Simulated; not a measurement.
# C(111) with CF3 on 25 % of the top atoms and H on the rest: bands and core levels, part 2 of 3

Aim: core-level components, unfolded bands and work function of C(111) with CF3 on 25 % of the top atoms and H on the rest.

DFT, PBE, plane-wave PAW, default files, scalar-relativistic.

So far: Set-up; Layer-resolved bands, DOS and potential.

## Step 2: Layer-resolved bands, DOS and potential (continued)

Peaks of A(k,E) at the labelled points: for each region the eleven nearest the zero at most, each over 6 % of that point's highest, less those above the energy where the solved bands run out; weight and spread sum the levels within three half widths or 0.3 eV, so near peaks share levels. Peaks of the spectral function, the first 40 of 79 rows:

```tsv
point	weight on	E (eV)	A (1/eV)	weight near the peak	rms spread of levels (eV)
K	total	-5.67	1.822	0.979	0.108
K	total	-4.89	4.871	3.302	0.173
K	total	-3.95	0.782	0.308	0.081
K	total	5.65	0.795	0.461	0.092
K	total	6.55	1.186	0.515	0.079
K	top	-5.61	1.149	0.708	0.113
K	top	-4.93	0.896	0.694	0.208
K	top	-4.55	0.657	0.53	0.177
K	top	-3.93	0.422	0.202	0.085
K	top	5.65	0.62	0.368	0.091
K	top	6.55	0.699	0.328	0.064
K	middle	-5.69	0.338	0.133	0.092
K	middle	-4.89	2.467	1.41	0.126
K	middle	-3.97	0.235	0.079	0.076
K	middle	6.55	0.341	0.149	0.074
K	bottom	-5.69	0.359	0.138	0.077
K	bottom	-5.01	1.574	0.982	0.096
K	bottom	7.13	1.335	0.674	0.073
Γ	total	-5.45	1.51	0.798	0.11
Γ	total	-4.43	2.005	0.926	0.054
Γ	total	-1.97	4.461	1.993	0
Γ	total	-1.07	5.232	2.952	0.091
Γ	total	-0.01	4.369	1.994	0
Γ	total	2.93	2.194	0.997	0
Γ	total	4.39	2.391	1.896	0.192
Γ	total	4.75	2.415	1.896	0.192
Γ	total	5.51	1.797	1.228	0.168
Γ	total	5.83	1.54	1.228	0.168
Γ	total	6.97	4.416	3.847	0.235
Γ	top	-5.45	1.438	0.744	0.096
Γ	top	-4.43	0.733	0.342	0.087
Γ	top	-3.25	0.09	0.032	0.123
Γ	top	-1.97	0.611	0.258	0
Γ	top	-1.07	1.369	0.777	0.09
Γ	top	-0.01	0.634	0.281	0
Γ	top	4.39	0.935	0.789	0.192
Γ	top	4.77	1.034	0.789	0.192
Γ	top	5.49	0.747	0.451	0.163
Γ	top	6.85	1.003	0.937	0.236
Γ	middle	-4.43	0.594	0.271	0.007
```

The DOS has structure finer than the step of the table below, so its rows give means over 1 eV, whole bins alone (the curve runs from -28.5 to 7.99 eV). Peaks (eV: height): total -26.2: 15.8, -6.8: 15.3, -5.5: 18.0, -4.1: 17.1; C 2p -6.1: 10.9, -4.8: 11.7, -4.1: 13.7, -2.9: 10.7; F 2p -10.2: 4.76, -6.8: 7.82, -5.5: 8.04; C 2s -18.3: 3.20, -15.9: 3.65, -15.6: 3.69, -14.6: 5.17; H 1s -4.1: 1.77, 4.9: 1.26, 6.6: 1.01, 7.8: 1.04.

Table of DOS by E, zero at the valence-band maximum; means over each step; values in states/eV/cell:

```tsv
E (eV)	total	C 2p	F 2p	C 2s	H 1s	F 2s
-28	0.365	0.0205	0.0219	0.0682	0.00219	0.250
-27	0.00377	5.4e-4	4.5e-5	0	2.2e-5	0.00315
-26	4.00	0.565	0.0529	2.6e-4	0.0144	3.35
-25	0	0	0	0	0	0
-24	0	0	0	0	0	0
-23	0	0	0	0	0	0
-22	0	0	0	0	0	0
-21	0.0271	0.00271	8.4e-6	0.0233	8.6e-4	1.6e-5
-20	1.04	0.201	3.0e-4	0.804	0.0254	6.8e-4
-19	1.63	0.476	9.5e-4	1.09	0.0449	0.00216
-18	2.58	0.879	0.00239	1.61	0.0716	0.00473
-17	2.96	1.09	0.00470	1.76	0.0760	0.00677
-16	4.50	1.68	0.0145	2.63	0.128	0.0149
-15	4.29	1.61	0.0365	2.48	0.119	0.0226
-14	3.73	1.37	0.148	2.00	0.127	0.0681
-13	4.09	1.39	0.560	1.75	0.150	0.217
-12	4.81	2.73	0.306	1.45	0.204	0.0769
-11	6.20	3.75	0.346	1.74	0.266	0.0434
-10	8.65	3.78	2.77	1.45	0.274	0.297
-9	3.81	2.32	0.369	0.879	0.216	0.00843
-8	8.06	5.86	0.527	0.964	0.640	0.0143
-7	11.0	6.00	3.64	0.846	0.492	0.00785
-6	12.3	8.26	2.70	0.685	0.569	0.00585
-5	13.0	8.41	3.44	0.496	0.578	0.00274
-4	12.0	9.56	0.868	0.483	1.01	0.00640
-3	8.20	7.57	0.105	0.178	0.328	0.00152
-2	5.63	5.13	0.0684	0.108	0.310	0.00227
-1	3.07	2.74	0.0370	0.0674	0.212	0.00327
0	0.447	0.444	3.6e-4	2.6e-4	4.1e-5	2.3e-5
1	0	0	0	0	0	0
2	0	0	0	0	0	0
3	0.730	0.0906	2.4e-4	0.0328	0.154	8.2e-5
4	1.42	0.184	0.00145	0.102	0.320	0.00106
5	5.03	1.40	0.186	0.663	0.501	0.0626
6	10.1	3.80	0.495	1.53	0.655	0.127
7	12.7	5.06	0.205	1.83	0.720	0.0499
```

Sums over each group's atoms; a table of it gives point samples, which can step over narrow peaks. Table of DOS of the group by E, zero at the valence-band maximum; 7 of 16 lines; values in states/eV:

```tsv
E (eV)	other layers: C 2p	adsorbate: F 2p	layer 1: C 2p	layer 3: C 2p	middle: C 2p	layer 2: C 2p	other layers: C 2s
-22.5	0	0	0	0	0	0	0
-20.0	0.0751	3.4e-4	0.0433	0.0460	0.0466	0.0414	0.188
-17.5	0.204	0.00212	0.106	0.154	0.148	0.115	0.443
-15.0	0.364	0.0291	0.165	0.153	0.167	0.199	0.594
-12.5	0.391	0.517	0.153	0.198	0.116	0.251	0.369
-10.0	1.17	4.11	0.602	0.527	0.569	0.477	0.637
-7.5	2.12	0.988	1.40	0.897	0.846	1.20	0.275
-5.0	3.18	3.41	1.58	1.22	1.03	1.68	0.148
-2.5	2.46	0.109	1.23	1.56	1.49	1.37	0.0978
0.0	0.159	3.6e-4	0.0633	0.0993	0.0894	0.0321	4.9e-6
2.5	7.9e-6	0	0	0	3.4e-6	0	2.7e-6
5.0	0.548	0.125	0.178	0.169	0.129	0.118	0.393
7.5	1.83	0.199	0.862	0.702	0.685	0.923	0.553
```

Simulated valence spectra by photon energy, shown to 13 eV, since a deeper line would dwarf them at some energies; the 100 % can be that line's tail at the edge; this run's widths, added to any smearing of the DOS itself: Gaussian 0.15 eV, Lorentzian 0.1 eV plus 0.03 an eV of depth. Intensity against binding energy, zero at the valence-band maximum; values in % of the maximum within 13 eV:

```tsv
binding energy (eV)	21.2 eV	60 eV	1486.7 eV	5950 eV
-1.0	0.854	0.460	0.565	0.538
-0.5	1.21	0.587	0.645	0.601
0.0	5.07	1.57	0.919	0.738
0.5	7.10	2.19	1.51	1.28
1.0	18.1	5.21	2.75	2.16
1.5	39.1	11.4	6.05	4.76
2.0	43.3	12.6	6.28	4.75
2.5	61.7	18.1	9.80	7.69
3.0	66.6	20.1	9.18	6.52
3.5	65.7	21.7	12.9	10.1
4.0	98.0	40.6	23.0	16.1
4.5	86.4	44.2	29.9	21.8
5.0	87.9	69.1	38.0	21.7
5.5	95.6	98.5	50.1	24.9
6.0	89.6	60.9	40.8	28.1
6.5	63.4	65.3	40.0	24.1
7.0	71.2	69.2	47.8	31.8
7.5	61.4	36.2	34.5	29.0
8.0	57.9	27.4	36.1	34.1
8.5	31.1	15.1	23.2	22.6
9.0	33.4	20.3	38.7	38.6
9.5	33.0	29.9	46.9	45.9
10.0	53.4	61.6	98.1	98.0
10.5	42.9	35.6	70.7	72.4
11.0	34.0	23.4	60.0	62.6
11.5	-	19.5	56.0	59.1
12.0	-	15.2	46.2	49.5
12.5	-	16.0	58.0	63.5
```

Maxima picked by a test of local sharpness, so broad peaks and shoulders can be missing; peaks within 0.45 eV of a curve's cut are left out. Valence peaks, by row, the first 40 of 51 rows:

```tsv
photon energy (eV)	binding energy (eV)	height (% of the maximum within 13 eV)	main shell	its share (%)
21.2	10.08	54.49	C 2p	62.45
21.2	9.08	33.81	C 2p	76.18
21.2	6.83	75.7	C 2p	60.32
21.2	5.53	95.89	C 2p	66.81
21.2	4.78	89.53	C 2p	82.44
21.2	4.08	100	C 2p	83.51
21.2	2.88	71.12	C 2p	93.19
21.2	2.48	62.43	C 2p	92.95
21.2	1.93	43.64	C 2p	91.91
21.2	1.38	43.81	C 2p	88.63
21.2	0.8303	20.02	C 2p	95.55
21.2	0.2803	9.142	C 2p	97.08
60	26.18	18.22	F 2s	84.63
60	15.73	11.1	C 2s	61.55
60	14.58	13.84	C 2s	56.8
60	13.13	19.19	F 2p	43.44
60	11.58	19.6	C 2p	38.58
60	10.08	62.27	F 2p	72.55
60	6.78	89.64	F 2p	84.6
60	5.43	100	F 2p	82.49
60	4.13	42.37	C 2p	49.08
60	2.88	20.98	C 2p	80.01
60	2.48	18.25	C 2p	80.52
60	1.93	12.82	C 2p	79.6
60	1.38	12.82	C 2p	77.21
1487	26.18	320.5	F 2s	99.7
1487	18.33	39.35	C 2s	94.17
1487	16.88	48.28	C 2s	94.1
1487	15.73	64.54	C 2s	93.6
1487	14.63	75.96	C 2s	90.17
1487	13.18	78.92	C 2s	61.67
1487	11.58	57.11	C 2s	77.38
1487	10.08	100	F 2s	41.96
1487	8.08	36.67	C 2s	73.79
1487	6.78	54.27	F 2p	56.41
1487	5.48	50.42	F 2p	65.6
1487	4.43	30.09	C 2s	54.95
1487	2.88	10	C 2s	52.29
5950	26.18	409.1	F 2s	99.84
5950	18.33	42.61	C 2s	94.03
```

The planar mean, electrostatic potential oscillates, so the rows of the table below give means over windows of 1 Å about each position, cut where the curve ends. Its maxima inside the range that stand out by 2 % of the span (Å: eV): 7.4: -0.0796, 9.4: -0.982, 11.4: -1.10, 13.6: -0.774, 18.3: 5.24. Its minima: 7.1: -1.20, 8.4: -19.9, 10.4: -20.1, 12.4: -20.3, 14.9: -6.54.

From the valence-band maximum. The planar mean, electrostatic potential by z; means over each step:

```tsv
z (Å)	planar mean, electrostatic potential (eV)
0	4.43
1	3.93
2	3.72
3	3.72
4	3.72
5	3.70
6	3.33
7	-0.0696
8	-13.0
9	-8.50
10	-12.3
11	-9.68
12	-11.3
13	-10.4
14	-1.84
15	-4.53
16	4.23
17	5.22
18	5.24
19	5.24
20	5.24
21	5.05
```

The intensity has structure finer than the step of the table below, so its rows give means over 2 eV, whole bins alone (the curve runs from -28.5 to 1.39 eV). Peaks (eV: height): F K -10.0: 54.1, -5.4: 99.8; F K, E along x -10.0: 61.3, -5.4: 98.8; F K, E along y -10.0: 61.3, -5.4: 98.8; F K, E along z -9.9: 40.2, -5.6: 105; C K -4.2: 100.0.

Shapes are the site's partial DOS without matrix elements, which overweights lines from ligand s bands. The intensity by emission energy less the core level's binding energy, zero at the valence-band maximum; means over each step; 7 of 8 lines; values in % of the unpolarised maximum:

```tsv
emission energy less the core level's binding energy (eV)	F K	F K, E along x	F K, E along y	F K, E along z	C K	C K, E along x	C K, E along y
-26	0.618	0.648	0.648	0.557	2.28	3.30	3.30
-24	0.198	0.207	0.207	0.180	0.505	0.624	0.624
-22	0.187	0.195	0.195	0.173	0.584	0.611	0.611
-20	0.262	0.264	0.264	0.260	2.99	3.08	3.08
-18	0.462	0.437	0.437	0.512	8.65	9.21	9.21
-16	1.18	1.14	1.14	1.25	14.4	15.4	15.4
-14	6.54	7.62	7.62	4.37	16.6	18.3	18.3
-12	12.5	15.4	15.4	6.74	26.9	26.7	26.7
-10	38.2	42.2	42.2	30.2	37.1	35.4	35.4
-8	31.8	28.2	28.2	39.1	51.9	48.9	48.9
-6	88.5	83.9	83.9	97.6	77.8	75.0	75.0
-4	31.9	29.2	29.2	37.3	91.8	87.9	87.9
-2	3.80	2.81	2.81	5.78	56.2	56.1	56.1
0	0.894	0.743	0.743	1.19	9.32	11.4	11.4
```

Recipe: projected DOS times atomic cross section and asymmetry factor (linear light, 0° from the polarisation), occupied states only, Fermi edge at 300 K, a Lorentzian width of 0.1 eV growing by 0.03 eV per eV of binding energy, and a resolution of 0.15 eV. Each atom is damped by exp[−depth/(λ cos θ)], θ = 30° from the normal, λ from the universal curve. Curves are cut 10 eV under the photon energy, above any shell that the free atom's threshold puts out of reach, or at the lower edge of the window: 11.2 eV at 21.2 eV, 28.5 eV at 60 eV, 28.5 eV at 1486.7 eV and 28.5 eV at 5950 eV. Matrix elements of the solid and inelastic losses aren't modelled, nor non-dipole terms, which matter above 3 keV.

Share of each shell in the spectrum's area (%), by photon energy:

```tsv
shell	21.2 eV	60 eV	1486.7 eV	5950 eV
C 2s	2.6	12.9	44.8	44.7
C 2p	78.9	30.4	2.0	0.4
F 2s	0.0	5.4	44.9	53.0
F 2p	12.8	50.3	8.1	1.8
H 1s	5.7	1.0	0.1	0.1
```

Regions along c: top from 12.4 to 19.0 Å, middle from 9.2 to 12.4 Å, bottom from 3.0 to 9.2 Å. The top region's edge passes close to a layer, so the weights are only a guide.

States with weight above 0.08 nearest the zero at K of the zone, within the window kept, -6.5 to 7.5 eV (levels that the program groups as degenerate share a row):

```tsv
E (eV)	weight, total	weight, top	weight, middle	weight, bottom
-5.71	0.45	0.26	0.09	0.11
-5.55	0.30	0.27	0.02	0.01
-5.07	0.72	0.16	0.06	0.50
-4.93	0.59	0.14	0.40	0.05
-4.91	0.20	0.02	0.10	0.08
-4.87	0.78	0.05	0.42	0.31
-4.82	0.39	0.09	0.27	0.03
-4.53	0.60	0.22	0.16	0.21
-3.96	0.19	0.11	0.06	0.02
5.63	0.26	0.22	0.04	0.01
```

States with weight above 0.08 nearest the zero at Γ of the zone, within the window kept, -6.5 to 7.5 eV (levels that the program groups as degenerate share a row):

```tsv
E (eV)	weight, total	weight, top	weight, middle	weight, bottom
-5.18	0.16	0.10	0.03	0.03
-4.43	0.90	0.32	0.27	0.31
-1.98	1.99	0.26	1.40	0.33
-1.25	0.96	0.24	0.43	0.28
-1.06	1.99	0.54	0.55	0.91
0.00	1.99	0.28	0.99	0.72
2.93	1.00	0.01	0.05	0.86
4.38	0.95	0.37	0.04	0.12
4.76	0.94	0.42	0.04	0.16
5.45	0.23	0.15	0.07	0.01
```

States with weight above 0.08 nearest the zero at M of the zone, within the window kept, -6.5 to 7.5 eV (levels that the program groups as degenerate share a row):

```tsv
E (eV)	weight, total	weight, top	weight, middle	weight, bottom
-5.36	0.67	0.09	0.45	0.12
-5.18	0.28	0.10	0.06	0.12
-4.96	0.33	0.32	0.01	0.01
-4.78	0.66	0.25	0.14	0.28
-4.26	0.33	0.09	0.09	0.15
-4.19	0.67	0.18	0.17	0.31
-3.25	0.33	0.05	0.16	0.12
-3.01	0.66	0.15	0.33	0.18
-2.93	0.33	0.04	0.17	0.12
-2.90	0.67	0.11	0.35	0.20
```

The largest force component on a free atom is 0.025 eV/Å, so the atoms are at rest for these settings too.

The run (SCF, states at listed k-points and DOS, PBE, H7C25F3, 35 atoms, k-mesh 6×6×1, cutoff 420 eV) took 2.8 min on 4 threads of Arm Neoverse N1, shared host.

[end of part 2 of 3]

[Logs are printed without paths, hosts, clocks, repeated set-up lines and the standing remarks that a program may print on its own settings, such as how far it seeks lower states.]

[Hosts, paths, dates, database ids (printed as entryN), source tags and the programs' standing remarks are cut or masked in the printed files.]

[Maps of the electrostatic potential energy from the program leave out the sawtooth potential of an applied field or a dipole correction, so their vacuum need not be flat; work functions include it.]
